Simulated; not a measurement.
Entries from a set of simulations; values are calculated unless marked as measured.

```
! title: Be5Ga3: relaxing a made-up structure
! method: DFT, PBE, plane-wave PAW, files of the set soft_1, scalar-relativistic, no spin, cell and ions relaxed at zero pressure; PAW set soft_1
! program: unnamed code
! settings: cutoff 420 eV, 6×6×7 k-mesh, Fermi-Dirac occupations, smearing width 0.05 eV, PAW set soft 1
! cost: 1 run, 19 s in all on 4 threads of Intel Xeon at 2.60GHz (Ice Lake), shared host (the runs of this entry)
! space group, relaxed: Cmmm
! conventional cell: a = 7.134, b = 7.285, c = 3.612 Å; α = 90.0°, β = 90.0°, γ = 90.0°
! volume per atom: 11.74 Å³ (guess 10.71)
CELL_PARAMETERS angstrom
3.56718 -3.64264 0.00000
3.56718 3.64264 0.00000
0.00000 0.00000 3.61250
ATOMIC_POSITIONS crystal
Ga 0.22845 0.77155 0.50000
Ga 0.77155 0.22845 0.50000
Ga 0.50000 0.50000 0.00000
Be 0.75477 0.75477 0.50000
Be 0.24523 0.24523 0.50000
Be 0.50000 0.00000 0.00000
Be 0.00000 0.50000 0.00000
Be 0.00000 0.00000 0.00000
```

[Logs are printed without paths, hosts, clocks, repeated set-up lines and the standing remarks that a program may print on its own settings, such as how far it seeks lower states.]

[Hosts, paths, dates, database ids (printed as entryN), source tags and the programs' standing remarks are cut or masked in the printed files.]
